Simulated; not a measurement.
Records of electronic-structure calculations.

```cif
data_hfznin
_symmetry_space_group_name_H-M 'P-6m2'
_symmetry_Int_Tables_number 187
_cell_length_a 4.5813
_cell_length_b 4.5813
_cell_length_c 3.2249
_cell_angle_alpha 90.000
_cell_angle_beta 90.000
_cell_angle_gamma 120.000
_cell_volume 58.62
loop_
_atom_site_label
_atom_site_type_symbol
_atom_site_symmetry_multiplicity
_atom_site_Wyckoff_symbol
_atom_site_fract_x
_atom_site_fract_y
_atom_site_fract_z
_atom_site_occupancy
Hf1 Hf 1 a 0.00000 0.00000 0.00000 1
In1 In 1 d 0.33333 0.66667 0.50000 1
Zn1 Zn 1 f 0.66667 0.33333 0.50000 1
_calc_subject 'HfZnIn in the AlB2 type: lattice stability ahead of a resistivity run'
_calc_method 'DFT PBE, scalar-relativistic, plane waves, PAW; PAW set soft_1'
_calc_program 'unnamed code'
_calc_settings_of_one_run 'cutoff 420 eV, 6×6×8 k-mesh, Methfessel-Paxton occupations, smearing width 0.2 eV, 3×3×2 q-mesh, PAW set soft 1'
_calc_cost '6 runs, 6.7 min in all on 4 threads of Intel Xeon Platinum 8488C (Sapphire Rapids), shared host (the runs of this entry)'
_calc_notes 'The structure was built from a prototype and need not be the compound’s stable phase. The program’s warnings: eigensolver not converged and vibrations at or below zero. No spin–orbit coupling, which matters for Hf. The structure is a hand-built model. The structure was built by hand as an ordered model, and its stability against other phases was not tested.'
_calc_phonon_run_of_the_rows_without_a_label_of_their_own 'PBE, q 3×3×2, k 6×6×8'
_calc_softest_mode_on_the_q_mesh '-54 cm⁻¹ at q = (0, 0.333, 0.5)'
_calc_highest_frequency_solved_or_plainly_interpolated '216 cm⁻¹'
```

[Logs are printed without paths, hosts, clocks, repeated set-up lines and the standing remarks that a program may print on its own settings, such as how far it seeks lower states.]

[Hosts, paths, dates, database ids (printed as entryN), source tags and the programs' standing remarks are cut or masked in the printed files.]
